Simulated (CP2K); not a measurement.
# Core excitations of acetonitrile, part 3 of 3

Where do the core excitations of acetonitrile lie (C K and N K edges), and which settings decide that?

CP2K 2026.2; core excitations of acetonitrile by linear-response TDDFT with core-valence separation.

So far. Step 8 (Another functional, N K edge): Against PBEh(45%) in aug-cc-pVTZ, the leading line moves by +2.11 eV, to 397.41 eV; the strength of N3's goes from 0.1133 to 0.1207. The next line of N3 over the strength cut lies 4.47 eV higher, against 4.26. Step 9 (GW2X on another functional, C K edge): Against PBEh(45%) in aug-cc-pVTZ, the leading lines move by +6.05 eV (C1, to 290.78) and +7.14 eV (C2, to 289.37). The next line of C1 over the strength cut lies 1.02 eV higher, against 1.22.

**10. GW2X on another functional, N K edge**

Level of this step: core excitations by linear-response TDDFT with core-valence separation, all-electron GAPW, BHandHLYP, GW2X correction of the core level (CP2K).

Changed: functional from PBEh(45%) to BHandHLYP and GW2X switched on. The orbitals of the earlier run with this functional and basis are copied in, so most of the SCF is skipped.

Contents of run.inp:

```
&GLOBAL
  PROJECT mol
  RUN_TYPE ENERGY
  PRINT_LEVEL LOW
  PREFERRED_DIAG_LIBRARY SCALAPACK
&END GLOBAL
&FORCE_EVAL
  &DFT
    BASIS_SET_FILE_NAME EMSL_BASIS_SETS
    POTENTIAL_FILE_NAME POTENTIAL
    AUTO_BASIS RI_XAS MEDIUM
    CHARGE 0
    &MGRID
      CUTOFF 300
      REL_CUTOFF 50
      NGRIDS 5
    &END MGRID
    &QS
      METHOD GAPW
    &END QS
    &POISSON
      PERIODIC NONE
      PSOLVER WAVELET
    &END POISSON
    &SCF
      SCF_GUESS RESTART
      EPS_SCF 1.0E-07
      MAX_SCF 60
    &END SCF
    &XC
      &XC_FUNCTIONAL
        &HYB_GGA_XC_BHANDHLYP
        &END HYB_GGA_XC_BHANDHLYP
      &END XC_FUNCTIONAL
      &HF
        FRACTION 0.5
        &MEMORY
          MAX_MEMORY 3000
        &END MEMORY
      &END HF
    &END XC
    &XAS_TDP
      &DONOR_STATES
        DEFINE_EXCITED BY_INDEX
        ATOM_LIST 3
        STATE_TYPES 1s
        N_SEARCH 3
        LOCALIZE
      &END DONOR_STATES
      TAMM_DANCOFF T
      N_EXCITED 30
      GRID N 150 200
      &KERNEL
        RI_REGION 3
        &XC_FUNCTIONAL
          &HYB_GGA_XC_BHANDHLYP
          &END HYB_GGA_XC_BHANDHLYP
        &END XC_FUNCTIONAL
        &EXACT_EXCHANGE
          FRACTION 0.5
        &END EXACT_EXCHANGE
      &END KERNEL
      &GW2X
      &END GW2X
    &END XAS_TDP
    &LOCALIZE
    &END LOCALIZE
  &END DFT
  &SUBSYS
    &CELL
      ABC 12 12 12
      PERIODIC NONE
    &END CELL
    &TOPOLOGY
      &CENTER_COORDINATES
      &END CENTER_COORDINATES
    &END TOPOLOGY
    &COORD
      C    -0.487175    0.008361   -0.035157
      C     0.964343   -0.020286    0.072303
      N     2.125382   -0.037774    0.155097
      H    -0.831904   -0.750669   -0.749575
      H    -0.948159   -0.193892    0.940421
      H    -0.822488    0.994260   -0.383088
    &END COORD
    &KIND C
      BASIS_SET aug-cc-pVTZ
      POTENTIAL ALL
    &END KIND
    &KIND N
      BASIS_SET aug-cc-pVTZ
      POTENTIAL ALL
    &END KIND
    &KIND H
      BASIS_SET aug-cc-pVTZ
      POTENTIAL ALL
    &END KIND
  &END SUBSYS
&END FORCE_EVAL
```

On the command line:

```console
$ OMP_NUM_THREADS=2 cp2k.psmp -i run.inp -o run.out
```

Numbers of over 12 decimals in the logs are rounded to 6 here.

Output:

```text
 [... SCF ...]
 Total energy:                                              -132.719836
 [...]
  # Start of calculations for donor state of type 1s for atom   3 of kind N
    The following localized MO(s) have been associated with the donor state(s)
    based on the overlap with the components of a minimal STO basis:
                                             Spin   MO index     overlap(sum)
                                                1          1          1.00686
[...]
4                        0.000102
      Final GW2X shift for this donor MO (eV):   0.864690
    Calculations done:
    First singlet XAS excitation energy (eV):                398.273141
    Ionization potentials for XPS (GW2X):                    403.801500
  !===========================================================================!
  !     End of TDDFPT driven X-rays absorption spectroscopy calculations      !
  !===========================================================================!
 ENERGY| Total FORCE_EVAL ( QS ) energy [hartree]           -131.964188
```

The job ended after 22 s (2 threads of Arm Neoverse V2, shared host; peak memory 2.5 GiB; 38 s of CPU time).

The closing ENERGY line (-131.964 Ha) differs from the SCF total energy (-132.720 Ha); it is printed after the GW2X step and isn't used here.

Against PBEh(45%) in aug-cc-pVTZ, the leading line moves by +2.97 eV, to 398.27 eV. The next line of N3 over the strength cut lies 4.48 eV higher, against 4.26.

```csv
atom,GW2X shift (eV),core ionisation energy (eV),leading line (eV),term value (eV)
N3,0.86,403.80,398.27,5.53
```

**11. Another basis, C K edge**

Changed: basis from aug-cc-pVTZ to pc-1.

Contents of run.inp:

```
&GLOBAL
  PROJECT mol
  RUN_TYPE ENERGY
  PRINT_LEVEL LOW
  PREFERRED_DIAG_LIBRARY SCALAPACK
&END GLOBAL
&FORCE_EVAL
  &DFT
    BASIS_SET_FILE_NAME EMSL_BASIS_SETS
    POTENTIAL_FILE_NAME POTENTIAL
    AUTO_BASIS RI_XAS MEDIUM
    CHARGE 0
    &MGRID
      CUTOFF 300
      REL_CUTOFF 50
      NGRIDS 5
    &END MGRID
    &QS
      METHOD GAPW
    &END QS
    &POISSON
      PERIODIC NONE
      PSOLVER WAVELET
    &END POISSON
    &SCF
      SCF_GUESS ATOMIC
      EPS_SCF 1.0E-07
      MAX_SCF 60
    &END SCF
    &XC
      &XC_FUNCTIONAL
        &HYB_GGA_XC_PBEH
          _BETA 0.45
        &END HYB_GGA_XC_PBEH
      &END XC_FUNCTIONAL
      &HF
        FRACTION 0.45
        &MEMORY
          MAX_MEMORY 3000
        &END MEMORY
      &END HF
    &END XC
    &XAS_TDP
      &DONOR_STATES
        DEFINE_EXCITED BY_INDEX
        ATOM_LIST 1 2
        STATE_TYPES 1s 1s
        N_SEARCH 3
        LOCALIZE
      &END DONOR_STATES
      TAMM_DANCOFF T
      N_EXCITED 30
      GRID C 150 200
      &KERNEL
        RI_REGION 3
        &XC_FUNCTIONAL
          &HYB_GGA_XC_PBEH
            _BETA 0.45
          &END HYB_GGA_XC_PBEH
        &END XC_FUNCTIONAL
        &EXACT_EXCHANGE
          FRACTION 0.45
        &END EXACT_EXCHANGE
      &END KERNEL
    &END XAS_TDP
    &LOCALIZE
    &END LOCALIZE
  &END DFT
  &SUBSYS
    &CELL
      ABC 12 12 12
      PERIODIC NONE
    &END CELL
    &TOPOLOGY
      &CENTER_COORDINATES
      &END CENTER_COORDINATES
    &END TOPOLOGY
    &COORD
      C    -0.487175    0.008361   -0.035157
      C     0.964343   -0.020286    0.072303
      N     2.125382   -0.037774    0.155097
      H    -0.831904   -0.750669   -0.749575
      H    -0.948159   -0.193892    0.940421
      H    -0.822488    0.994260   -0.383088
    &END COORD
    &KIND C
      BASIS_SET pc-1
      POTENTIAL ALL
    &END KIND
    &KIND N
      BASIS_SET pc-1
      POTENTIAL ALL
    &END KIND
    &KIND H
      BASIS_SET pc-1
      POTENTIAL ALL
    &END KIND
  &END SUBSYS
&END FORCE_EVAL
```

Output:

```text
 [... SCF ...]
 Total energy:                                              -132.572135
 [...]
  # Start of calculations for donor state of type 1s for atom   1 of kind C
    The following localized MO(s) have been associated with the donor state(s)
    based on the overlap with the components of a minimal STO basis:
                                             Spin   MO index     overlap(sum)
                                                1          2          0.99844
[...]
Mulliken population analysis retricted to the associated MO(s) yields:
                                                  Spin  MO index     charge
                                                     1         3      0.999
    Calculations done:
    First singlet XAS excitation energy (eV):                282.321911
  !===========================================================================!
  !     End of TDDFPT driven X-rays absorption spectroscopy calculations      !
  !===========================================================================!
 ENERGY| Total FORCE_EVAL ( QS ) energy [hartree]           -132.572135
```

Run time: 24 s. Hardware: 2 threads; peak memory 1 GiB.

Against PBEh(45%) in aug-cc-pVTZ, the leading lines move by +0.16 eV (C1, to 284.89) and +0.09 eV (C2, to 282.32). The next line of C1 over the strength cut lies 0.18 eV higher, against 1.22.

```csv
atom,energy (eV),states,"strength, one atom"
C1 (bonded to C and 3 H),284.89,2,0.0272
,285.07,1,0.0027
,286.71,2,0.0649
,286.97,1,0.0480
C2 (bonded to C and N),282.32,2,0.1215
,285.62,1,0.0017
,287.78,1,0.0130
,287.89,2,0.0039
```

**12. The C K edge level by level**

```csv
level,exact exchange (%),C1 (eV),C2 (eV)
PBE0,25,278.33,276.99
PBEh(45%),45,284.73,282.23
PBE0 + GW2X,25,290.78,289.37
PBEh(45%) + GW2X,45,290.07,287.53
```

Leading lines.

**13. The N K edge level by level**

```csv
level,exact exchange (%),N3 (eV)
PBEh(45%),45,395.30
BHandHLYP,50,397.41
PBEh(45%) + GW2X,45,399.07
BHandHLYP + GW2X,50,398.27
```

Leading lines.

**14. Outcome**

| Item | Value |
| --- | --- |
| C 1s ionisation energy, PBEh(45%) + GW2X | C1 292.55 and C2 292.33 eV |
| N 1s ionisation energy, PBEh(45%) + GW2X | N3 404.05 eV |
| C K edge, leading lines, PBEh(45%) + GW2X | C1 290.07 eV and C2 287.53 eV |
| N K edge, leading lines, PBEh(45%) + GW2X | N3 399.07 eV |

**Reading.** At the C K edge the leading line of C1 moves from 278.3 eV (PBE0) to 284.7 eV (PBEh(45%)); with GW2X it lies at 290.8 eV (PBE0) and 290.1 eV (PBEh(45%)). At PBEh(45%) + GW2X the leading lines run from C2 (bonded to C and N) to C1 (bonded to C and 3 H) over 2.54 eV. With GW2X the ionisation energy of N3 follows the functional less (404.05 and 403.80 eV) than the term value does (4.98 and 5.53 eV). At the N K edge the leading line of N3 moves from 395.3 eV (PBEh(45%)) to 397.4 eV (BHandHLYP); with GW2X it lies at 399.1 eV (PBEh(45%)) and 398.3 eV (BHandHLYP). Lines are vertical, at one geometry, with no vibrational structure. GW2X ionisation energies and lines can be off by 1 to 2 eV either way, and a good line position may hide errors that cancel. These values hold no scalar relativity, about 0.1 eV for C 1s. Rydberg lines, and the discretised continuum above threshold, depend on the basis and the box.

[Banner, clock and machine lines of the logs are left out without a mark of their own.]

[Logs are printed without paths, hosts, clocks, repeated set-up lines and the standing remarks that a program may print on its own settings, such as how far it seeks lower states.]

[Hosts, paths, dates, database ids (printed as entryN), source tags and the programs' standing remarks are cut or masked in the printed files.]
